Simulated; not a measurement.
# Simulated STM of Al(211)

Aim: Tersoff-Hamann images and vacuum spectra of Al(211).

Program: an electronic-structure code. Level of theory: plane-wave DFT, PBE, built-in PAW, in the first sound run; inputs show where later runs differ. Results are calculated unless marked as measured.

Most raw output is cut from this account.

## (1) The structure

The cell holds 11 atoms: 11 Al. Cell: a = 2.864 Å, b = 7.015 Å, c = 25.267 Å, α = 90.0°, β = 90.0°, γ = 90.0°. Vacuum lies along c.

## (2) Relaxation

The structure is relaxed first, because levels and dipoles at a surface follow the positions of the outer atoms.

input.yaml reads:

```yaml
crystal:
  lattice:
    - [2.86378246, 0.0, 0.0]
    - [0.0, 7.01480577, 0.0]
    - [0.0, 0.0, 25.2670278819]
  atoms:
    - { symbol: Al, position: [0.5, 0.0, 0.3364068002] }
    - { symbol: Al, position: [0.0, 0.66666667, 0.3691254402] }
    - { symbol: Al, position: [0.5, 0.33333333, 0.4018440801] }
    - { symbol: Al, position: [0.0, 0.0, 0.4345627201] }
    - { symbol: Al, position: [0.5, 0.66666667, 0.46728136] }
    - { symbol: Al, position: [0.0, 0.33333333, 0.5] }
    - { symbol: Al, position: [0.5, 0.0, 0.53271864] }
    - { symbol: Al, position: [0.0, 0.66666667, 0.5654372799] }
    - { symbol: Al, position: [0.5, 0.33333333, 0.5981559199] }
    - { symbol: Al, position: [0.0, 0.0, 0.6308745598] }
    - { symbol: Al, position: [0.5, 0.66666667, 0.6635931998] }
kpoints:
  mp_grid: { grid: [10, 4, 1] }
hamiltonian:
  xc: pbe
scf:
  occupations: { method: fermi_dirac, width: 0.1 }
  convergence: { dr2_threshold: 1.0e-08 }
efield:
  axis: 3
  dipole_correction: true
  ramp_position: 0.97
  ramp_width: 0.06
relax:
  f_tol: 0.015
  max_steps: 90
  constraints: [{ sites: [0, 1, 2] }]
output:
  write_potential: true
  write_density: true
  volumetric_format: npy
```

The run is started by

```bash
dft run input.yaml --threads 2 --pin off --max-ram 3072MiB --backend cpu --events-out ev --progress --plain --runs-dir out
```

Wall time 15 s (2 threads of AMD EPYC 9R45, shared host); peak memory 0.73 GiB.

The steps of the relaxation:

| step | energy less that of the first step (eV) | largest force component (eV/Å) |
| --- | --- | --- |
| 1 | 0.0000 | 0.3207 |
| 2 | -0.0384 | 0.0636 |
| 3 | -0.0416 | 0.0259 |
| 4 | -0.0418 | 0.0059 |

Forces are held to the 2 operations that the run works with; a distortion that breaks them can't arise in this run.

The atoms that moved most (Å):

| atom | dx | dy | dz | length |
| --- | --- | --- | --- | --- |
| Al9 | 0.000 | -0.146 | 0.141 | 0.203 |
| Al10 | 0.000 | -0.151 | -0.067 | 0.165 |
| Al11 | 0.000 | -0.108 | -0.082 | 0.136 |
| Al8 | 0.000 | -0.123 | -0.033 | 0.127 |
| Al7 | 0.000 | -0.084 | -0.031 | 0.090 |
| Al6 | 0.000 | -0.078 | 0.042 | 0.089 |
| Al5 | 0.000 | -0.052 | -0.002 | 0.052 |
| Al4 | 0.000 | -0.030 | -0.014 | 0.033 |

This step gave:

```yaml
energy_at_zero_smearing: -5910.1650 eV
work_function_upper_face: 4.103 eV
dipole_along_the_normal: -1.62e-4 e·Å
```

The relaxation took 4 steps and lowered the energy by 0.042 eV; the largest force on the free atoms ends at 0.0059 eV/Å.

The work function of the upper face is 4.10 eV.

## (3) Images and spectra

This step: plane-wave DFT, PBE, built-in PAW; Tersoff-Hamann images.

In the Tersoff-Hamann model the current follows the density of the states between the Fermi level and the bias, at the tip's place. That density is a faint tail, so the mesh is dense, empty bands are added and converged tightly, and narrow windows give the spectrum.

input.yaml reads:

```yaml
crystal:
  lattice:
    - [2.86378246, 0.0, 0.0]
    - [0.0, 7.01480577, 0.0]
    - [0.0, 0.0, 25.2670278819]
  atoms:
    - { symbol: Al, position: [0.5, 0.0, 0.3364068002] }
    - { symbol: Al, position: [0.0, 0.66666667, 0.3691254402] }
    - { symbol: Al, position: [0.5, 0.33333333, 0.4018440801] }
    - { symbol: Al, position: [0.0, -0.0042995627, 0.4340118487] }
    - { symbol: Al, position: [0.5, 0.6592217498, 0.4671907565] }
    - { symbol: Al, position: [0.0, 0.3221932724, 0.5016686861] }
    - { symbol: Al, position: [0.5, -0.0120273872, 0.5314828837] }
    - { symbol: Al, position: [0.0, 0.6491655061, 0.5641355438] }
    - { symbol: Al, position: [0.5, 0.3125634998, 0.6037546956] }
    - { symbol: Al, position: [0.0, -0.0215057468, 0.6282135779] }
    - { symbol: Al, position: [0.5, 0.6512164216, 0.660337307] }
kpoints:
  mp_grid: { grid: [20, 10, 1] }
hamiltonian:
  xc: pbe
scf:
  occupations: { method: fermi_dirac, width: 0.05 }
  convergence: { dr2_threshold: 1.0e-09 }
  n_extra_bands: 23
efield:
  axis: 3
  dipole_correction: true
  ramp_position: 0.97
  ramp_width: 0.06
output:
  band_densities:
    - { e_range: [-0.05, 0] }
    - { e_range: [-0.4, 0] }
    - { e_range: [-1.2, 0] }
    - { e_range: [0, 0.05] }
    - { e_range: [0, 0.4] }
    - { e_range: [0, 1.2] }
    - { e_range: [-2.0, -1.8] }
    - { e_range: [-1.8, -1.6] }
    - { e_range: [-1.6, -1.4] }
    - { e_range: [-1.4, -1.2] }
    - { e_range: [-1.2, -1.0] }
    - { e_range: [-1.0, -0.8] }
    - { e_range: [-0.8, -0.6] }
    - { e_range: [-0.6, -0.4] }
    - { e_range: [-0.4, -0.2] }
    - { e_range: [-0.2, 0.0] }
    - { e_range: [0.0, 0.2] }
    - { e_range: [0.2, 0.4] }
    - { e_range: [0.4, 0.6] }
    - { e_range: [0.6, 0.8] }
    - { e_range: [0.8, 1.0] }
    - { e_range: [1.0, 1.2] }
    - { e_range: [1.2, 1.4] }
    - { e_range: [1.4, 1.6] }
    - { e_range: [1.6, 1.8] }
    - { e_range: [1.8, 2.0] }
  band_residual_tolerance: 0.0001
  dos: { projected: true, e_range: [-5, 4] }
  write_potential: true
  write_density: true
  volumetric_format: npy
```

Run time: 35 s. Hardware: 2 threads; peak memory 1.7 GiB.

This step gave:

| Item | Value |
| --- | --- |
| energy at zero smearing | -5910.1054 eV |
| work function, upper face | 4.079 eV |
| dipole along the normal | -4.15e-4 e·Å |
| decay constant at -0.05 V | 1.094 Å⁻¹ |
| decay constant at -0.4 V | 1.128 Å⁻¹ |
| decay constant at -1.2 V | 1.176 Å⁻¹ |
| decay constant at +0.05 V | 1.104 Å⁻¹ |
| decay constant at +0.4 V | 1.094 Å⁻¹ |
| decay constant at +1.2 V | 0.9833 Å⁻¹ |

Tip height over the top atom over a1 and a2. Constant current at the density 2.655e-07 e/Å^3, sample bias +0.05 V.

Values in Å, 12 rows by 16 columns, each cell a mean:
```
5.08 5.08 5.08 5.08 5.08 5.08 5.08 5.08 5.08 5.08 5.08 5.08 5.08 5.08 5.08 5.08
5.20 5.20 5.20 5.20 5.20 5.20 5.21 5.21 5.21 5.21 5.21 5.20 5.20 5.20 5.20 5.20
5.27 5.27 5.27 5.27 5.27 5.27 5.27 5.27 5.27 5.27 5.27 5.27 5.27 5.27 5.27 5.27
5.27 5.27 5.27 5.27 5.27 5.27 5.27 5.28 5.28 5.28 5.27 5.27 5.27 5.27 5.27 5.27
5.20 5.20 5.20 5.20 5.20 5.20 5.20 5.20 5.20 5.20 5.20 5.20 5.20 5.20 5.20 5.20
5.03 5.03 5.03 5.03 5.04 5.04 5.04 5.04 5.04 5.04 5.04 5.04 5.03 5.03 5.03 5.03
4.75 4.75 4.76 4.76 4.76 4.76 4.76 4.76 4.76 4.76 4.76 4.76 4.76 4.76 4.75 4.75
4.39 4.39 4.39 4.40 4.40 4.40 4.40 4.40 4.40 4.40 4.40 4.40 4.40 4.39 4.39 4.39
4.26 4.26 4.26 4.26 4.26 4.27 4.27 4.27 4.27 4.27 4.27 4.27 4.26 4.26 4.26 4.26
4.47 4.47 4.47 4.47 4.47 4.47 4.47 4.47 4.47 4.47 4.47 4.47 4.47 4.47 4.47 4.47
4.71 4.71 4.71 4.71 4.71 4.71 4.71 4.71 4.71 4.71 4.71 4.71 4.71 4.71 4.71 4.71
4.92 4.92 4.92 4.92 4.92 4.92 4.92 4.92 4.92 4.92 4.92 4.92 4.92 4.92 4.92 4.92
```
Columns: a1 from 0 to 0.95; rows upwards: a2 from 0 to 0.958.

Tip height over the top atom over a1 and a2. Constant current at the density 2.632e-07 e/Å^3, sample bias -0.05 V.

Ten even steps from '0' (4.63 Å) to '9' (5.20 Å):
```
77777777777777777777
88888888888888888888
88888888888888888888
99999999999999999999
99999999999999999999
99999999999999999999
99999999999999999999
99999999999999999999
99999999999999999999
88888888888888888888
77777777777777777777
55666666666666666665
44444444444444444444
22333333333333333332
11111111111111111111
00000000000000000000
00000000000000000000
00000000000000000000
00000001111111000000
11111111111111111111
33333333333333333333
44444444444444444444
55555555555555555555
66666666666666666666
```
Columns: a1 from 0 to 0.95; rows upwards: a2 from 0 to 0.958.

Tip height over the top atom over a1 and a2. Constant current at the density 8.650e-05 e/Å^3, sample bias -0.4 V.

Values in Å, 12 rows by 16 columns, each cell a mean:
```
2.93 2.93 2.93 2.93 2.94 2.94 2.94 2.94 2.95 2.94 2.94 2.94 2.94 2.93 2.93 2.93
3.11 3.11 3.12 3.12 3.13 3.14 3.14 3.15 3.15 3.15 3.14 3.14 3.13 3.12 3.11 3.11
3.24 3.25 3.25 3.26 3.27 3.28 3.29 3.29 3.29 3.29 3.29 3.28 3.27 3.26 3.25 3.24
3.29 3.29 3.30 3.31 3.32 3.33 3.34 3.35 3.35 3.35 3.34 3.33 3.32 3.31 3.30 3.29
3.24 3.24 3.25 3.26 3.27 3.28 3.29 3.30 3.30 3.30 3.29 3.28 3.27 3.26 3.25 3.24
3.07 3.07 3.08 3.09 3.11 3.13 3.14 3.14 3.15 3.14 3.14 3.12 3.11 3.09 3.08 3.07
2.78 2.78 2.80 2.81 2.84 2.85 2.87 2.88 2.88 2.88 2.87 2.85 2.83 2.81 2.79 2.78
2.44 2.45 2.46 2.48 2.51 2.53 2.54 2.55 2.56 2.55 2.54 2.52 2.50 2.48 2.46 2.44
2.28 2.29 2.29 2.31 2.32 2.33 2.34 2.35 2.35 2.35 2.34 2.33 2.32 2.30 2.29 2.28
2.38 2.38 2.38 2.38 2.38 2.38 2.38 2.38 2.38 2.38 2.38 2.38 2.38 2.38 2.38 2.38
2.56 2.56 2.56 2.55 2.55 2.54 2.54 2.53 2.53 2.53 2.54 2.54 2.55 2.55 2.56 2.56
2.74 2.74 2.74 2.74 2.74 2.73 2.73 2.73 2.73 2.73 2.73 2.73 2.74 2.74 2.74 2.74
```
Columns: a1 from 0 to 0.95; rows upwards: a2 from 0 to 0.958.

Tip height over the top atom over a1 and a2. Constant current at the density 2.044e-04 e/Å^3, sample bias -1.2 V.

Ten even steps from '0' (2.21 Å) to '9' (3.35 Å):
```
44444444555554444444
55555566666666655555
66666677777777766666
77777777888887777777
88888888888888888888
88899999999999999988
99999999999999999999
99999999999999999999
99999999999999999999
99999999999999999999
88888899999999988888
77778888888888888777
66667777777777777666
55555556666666555555
33444444444444444443
22222222333332222222
00001111111111111000
00000000000000000000
00000000000000000000
00000000000000000000
11111111110111111111
22222221111111222222
33333322222222233333
44443333333333333444
```
Columns: a1 from 0 to 0.95; rows upwards: a2 from 0 to 0.958.

Density over a1 and a2. Constant height 5 Å over the top atom, sample bias +0.4 V.

Ten even steps from '_' (0.75 × 1e-6 e/Å³) to '@' (2.51 × 1e-6 e/Å³):
```
========================================
++++++++++++++++++++++++++++++++++++++++
************##################**********
########%%%%%%%%%%%%%%%%%%%%%%%%%%######
%%%%%%%%%%%%@@@@@@@@@@@@@@@@@@%%%%%%%%%%
@@@@@@@@@@@@@@@@@@@@@@@@@@@@@@@@@@@@@@@@
@@@@@@@@@@@@@@@@@@@@@@@@@@@@@@@@@@@@@@@@
@@@@@@@@@@@@@@@@@@@@@@@@@@@@@@@@@@@@@@@@
%%%%%%%%%%%%%%%%%%@@@@@@%%%%%%%%%%%%%%%%
########################################
****************************************
========================================
----------------------------------------
..........::::::::::::::::::::::........
________..........................______
________________________________________
________________________________________
________________________________________
________________________________________
________________________________________
........................................
........................................
::::::::::::::::::::::::::::::::::::::::
----------------------------------------
```
Columns: a1 from 0 to 0.95; rows upwards: a2 from 0 to 0.958.

Table of local density of states 4 A over the top atom by energy, zero at the Fermi level; values in e/(Å³ eV):

| energy (eV) | mean over the cell | over Al (atom 11) |
| --- | --- | --- |
| -1.90 | 6.5e-6 | 1.3e-5 |
| -1.70 | 1.4e-5 | 3.1e-5 |
| -1.50 | 1.7e-5 | 3.8e-5 |
| -1.30 | 1.2e-5 | 2.6e-5 |
| -1.10 | 1.5e-5 | 3.3e-5 |
| -0.90 | 1.2e-5 | 2.6e-5 |
| -0.70 | 1.2e-5 | 2.3e-5 |
| -0.50 | 1.4e-5 | 2.9e-5 |
| -0.30 | 1.6e-5 | 3.3e-5 |
| -0.10 | 3.1e-5 | 5.7e-5 |
| -0.03 | 4.8e-5 | 8.3e-5 |
| 0.03 | 5.0e-5 | 1.0e-4 |
| 0.10 | 3.4e-5 | 6.3e-5 |
| 0.30 | 3.6e-5 | 6.4e-5 |
| 0.50 | 2.8e-5 | 5.4e-5 |
| 0.70 | 5.9e-5 | 1.1e-4 |
| 0.90 | 9.1e-5 | 1.8e-4 |
| 1.10 | 1.4e-4 | 2.6e-4 |
| 1.30 | 8.9e-5 | 1.7e-4 |
| 1.50 | 2.7e-5 | 5.5e-5 |
| 1.70 | 6.0e-5 | 1.1e-4 |
| 1.90 | 1.2e-4 | 2.0e-4 |

States from -1.2 to 0 eV. The planar mean of the window's density by height over the top atom:

| height over the top atom (Å) | planar mean of the window's density (e/Å³) |
| --- | --- |
| 1.50 | 0.00537 |
| 1.75 | 0.00327 |
| 2.00 | 0.00193 |
| 2.25 | 0.00111 |
| 2.50 | 6.4e-4 |
| 2.75 | 3.6e-4 |
| 3.00 | 2.0e-4 |
| 3.25 | 1.1e-4 |
| 3.50 | 6.4e-5 |
| 3.75 | 3.6e-5 |
| 4.00 | 2.0e-5 |
| 4.25 | 1.1e-5 |
| 4.50 | 6.1e-6 |
| 4.75 | 3.4e-6 |
| 5.00 | 1.9e-6 |
| 5.25 | 1.0e-6 |
| 5.50 | 5.7e-7 |
| 5.75 | 3.1e-7 |
| 6.00 | 1.7e-7 |
| 6.25 | 9.6e-8 |
| 6.50 | 5.3e-8 |
| 6.75 | 2.9e-8 |
| 7.00 | 1.6e-8 |

Projected DOS per atom over height of the atomic layer and energy from the Fermi level. Layers: Al Al Al Al Al Al Al Al Al Al Al from below.

Ten even steps from '0' (0.250 states/eV) to '9' (0.664 states/eV), each cell a mean:
```
65433443456
97574547579
88564655588
65333433455
96445444568
54322222345
86444344558
96434444458
65433332456
87644544677
52211112224
63432223336
74333333337
94312121338
54332223345
33412321433
43311221333
54433433445
10101100201
12211211221
11211311211
01000000110
```
Columns: height of the atomic layer (Å) from 8.5 to 16.7 (not evenly spaced); rows upwards: energy from the Fermi level (eV) from -4.97 to 3.92.

Band density in the cb plane at fractional x = 0.500, with atoms of Al within 0.2 Å of it.

Values in units of 1e-3 Å⁻³, 10 rows by 16 columns, each cell a mean:
```
0.2 1.2 1.9 1.5 1.9 1.4 1.5 0.9 1.3 1.4 1.3 1.5 0.6 0.1 0.0 0.0
0.1 0.7 1.7 1.7 1.4 1.4 1.7 1.4 1.6 1.1 1.5 1.6 0.9 0.2 0.0 0.0
0.1 0.4 1.2 1.6 1.3 1.7 1.1 1.3 1.4 1.5 2.1 1.5 1.6 0.3 0.0 0.0
0.0 0.3 1.1 1.6 1.4 1.9 0.5 1.0 1.5 1.5 1.6 1.0 2.0 0.3 0.0 0.0
0.0 0.2 0.8 1.5 1.7 2.0 1.2 0.8 1.4 1.2 1.6 2.3 1.4 0.2 0.0 0.0
0.0 0.1 0.6 2.1 2.0 1.5 1.4 1.3 1.5 1.7 2.3 1.8 0.6 0.1 0.0 0.0
0.0 0.1 0.7 2.8 1.1 1.5 1.8 2.0 1.7 1.0 2.2 1.4 0.3 0.0 0.0 0.0
0.0 0.3 1.1 2.7 1.8 2.1 1.6 1.7 1.3 1.4 2.5 1.2 0.2 0.0 0.0 0.0
0.1 0.7 2.1 2.2 1.3 1.7 1.1 1.1 1.5 1.9 2.0 1.2 0.3 0.1 0.0 0.0
0.2 1.3 1.9 1.2 1.5 1.6 1.2 0.6 1.4 1.8 1.4 1.4 0.5 0.1 0.0 0.0
```
Columns run along c (16.0 Å, from fractional 0.22 to 0.86 of the cell), rows up along b (7.0 Å). Atoms in or near the plane, at fractional coordinates: Al at (0.34, 0.00), Al at (0.40, 0.33), Al at (0.47, 0.66), Al at (0.53, 0.99), Al at (0.60, 0.31), Al at (0.66, 0.65).

Band density in the cb plane at fractional x = 0.500, with atoms of Al within 0.2 Å of it.

Values in units of 1e-2 Å⁻³, 10 rows by 16 columns, each cell a mean:
```
0.1 0.6 1.1 0.8 1.0 0.8 0.8 0.6 0.7 0.7 0.8 0.6 0.2 0.0 0.0 0.0
0.0 0.3 0.9 1.0 0.7 0.7 1.0 0.8 0.9 0.5 0.9 0.9 0.4 0.1 0.0 0.0
0.0 0.2 0.5 0.8 0.7 0.8 0.7 0.8 0.7 0.7 1.0 0.9 0.9 0.1 0.0 0.0
0.0 0.1 0.4 0.7 0.8 0.9 0.4 0.8 0.8 0.9 0.7 0.6 1.1 0.2 0.0 0.0
0.0 0.1 0.2 0.6 1.0 1.1 0.9 0.7 0.7 0.7 0.8 1.1 0.7 0.1 0.0 0.0
0.0 0.0 0.2 0.9 1.1 1.0 0.8 0.7 0.7 0.8 1.2 0.9 0.3 0.0 0.0 0.0
0.0 0.1 0.3 1.1 0.5 0.7 0.8 0.8 0.8 0.5 1.1 0.7 0.1 0.0 0.0 0.0
0.0 0.1 0.5 1.1 0.9 0.9 0.6 0.8 0.8 0.8 1.1 0.5 0.1 0.0 0.0 0.0
0.0 0.4 1.1 1.0 0.8 0.8 0.6 0.9 0.9 1.1 0.9 0.4 0.1 0.0 0.0 0.0
0.1 0.7 1.0 0.6 0.9 0.9 0.7 0.6 0.7 0.9 0.8 0.5 0.1 0.0 0.0 0.0
```
Columns run along c (16.0 Å, from fractional 0.22 to 0.86 of the cell), rows up along b (7.0 Å). Atoms in or near the plane, at fractional coordinates: Al at (0.34, 0.00), Al at (0.40, 0.33), Al at (0.47, 0.66), Al at (0.53, 0.99), Al at (0.60, 0.31), Al at (0.66, 0.65).

Band density in the cb plane at fractional x = 0.500, with atoms of Al within 0.2 Å of it.

Values in units of 1e-2 Å⁻³, 10 rows by 16 columns, each cell a mean:
```
0.2 1.6 3.0 2.4 2.8 2.3 2.9 2.1 2.1 2.3 2.9 2.2 0.6 0.1 0.0 0.0
0.1 0.8 2.7 3.3 2.1 2.0 2.9 2.9 2.5 1.8 3.0 3.0 1.1 0.2 0.0 0.0
0.1 0.4 1.7 3.1 2.1 2.5 2.0 2.9 2.3 2.4 3.0 2.8 2.4 0.3 0.0 0.0
0.0 0.2 1.2 2.5 2.2 2.9 1.1 2.8 2.5 2.9 2.6 1.8 3.2 0.4 0.0 0.0
0.0 0.1 0.6 1.8 2.5 3.5 3.2 2.1 1.9 2.4 3.2 3.9 2.3 0.3 0.0 0.0
0.0 0.1 0.5 2.1 2.8 3.4 3.0 1.9 1.8 2.5 3.6 2.7 0.9 0.1 0.0 0.0
0.0 0.1 0.6 2.7 1.4 2.5 2.6 2.4 2.6 1.5 2.7 1.6 0.3 0.1 0.0 0.0
0.1 0.4 1.5 3.2 2.6 2.4 1.8 2.7 3.1 2.4 2.8 1.1 0.2 0.0 0.0 0.0
0.1 1.1 3.5 3.5 2.7 2.2 1.7 3.0 3.5 3.0 2.4 1.0 0.2 0.0 0.0 0.0
0.2 1.9 3.1 2.0 2.9 2.5 2.6 2.1 2.4 2.6 2.3 1.4 0.3 0.0 0.0 0.0
```
Columns run along c (16.0 Å, from fractional 0.22 to 0.86 of the cell), rows up along b (7.0 Å). Atoms in or near the plane, at fractional coordinates: Al at (0.34, 0.00), Al at (0.40, 0.33), Al at (0.47, 0.66), Al at (0.53, 0.99), Al at (0.60, 0.31), Al at (0.66, 0.65).

By hand: a state at energy E under a flat barrier decays with κ = 0.512 √(barrier in eV) Å⁻¹. For the window at +0.05 V the mean barrier is 4.08 − (+0.03) = 4.05 eV, so κ = 1.03 Å⁻¹ for states at the zone centre; the fit gives 1.10 Å⁻¹. It is larger, as for states with momentum along the surface, which decay faster.

Over the biases and setpoints the corrugation runs from 0.57 to 1.4 Å.

## (4) A changed input

A run with a changed input: it repeats the earlier run that gave the images with kpoints.mp_grid.grid from [20, 10, 1] to [5, 2, 1]; its output block differs too.

input.yaml, the sections that differ from step 3:

```yaml
kpoints:
  mp_grid: { grid: [5, 2, 1] }
output:
  band_densities: [{ e_range: [-0.4, 0] }, { e_range: [0, 0.4] }]
  write_potential: true
  write_density: true
  volumetric_format: npy
# crystal, hamiltonian, scf, efield: as in step 3
```

Elapsed: 2.8 s, on 2 threads; peak memory 0.63 GiB; 5.3 s of CPU time.

| quantity | this run | earlier run | difference |
| --- | --- | --- | --- |
| work function, upper face (eV) | 3.975 | 4.079 | -0.10 |
| dipole along the normal (e·Å) | -3.79e-4 | -4.15e-4 | 3.5e-5 |
| decay constant at -0.4 V (Å⁻¹) | 1.085 | 1.128 | -0.044 |
| corrugation at -0.4 V, setpoint from 3 Å (Å) | 1.029 | 1.079 | -0.050 |
| decay constant at +0.4 V (Å⁻¹) | 1.067 | 1.094 | -0.027 |
| corrugation at +0.4 V, setpoint from 3 Å (Å) | 1.463 | 0.9517 | 0.51 |

What moves beyond 0.01 in its unit (for the dipole 0.5 % and 5e-5 e·Å, for corrugations under 0.1 Å a tenth of their size): corrugation at +0.4 V, setpoint from 3 Å (+0.512 Å), work function, upper face (-0.104 eV), corrugation at -0.4 V, setpoint from 3 Å (-0.0498 Å), decay constant at -0.4 V (-0.0439 Å⁻¹) and decay constant at +0.4 V (-0.0272 Å⁻¹).

The change shows in the results, which are not taken further.

(Continued in part 2 of 2.)

[Logs are printed without paths, hosts, clocks, repeated set-up lines and the standing remarks that a program may print on its own settings, such as how far it seeks lower states.]

[Hosts, paths, dates, database ids (printed as entryN), source tags and the programs' standing remarks are cut or masked in the printed files.]
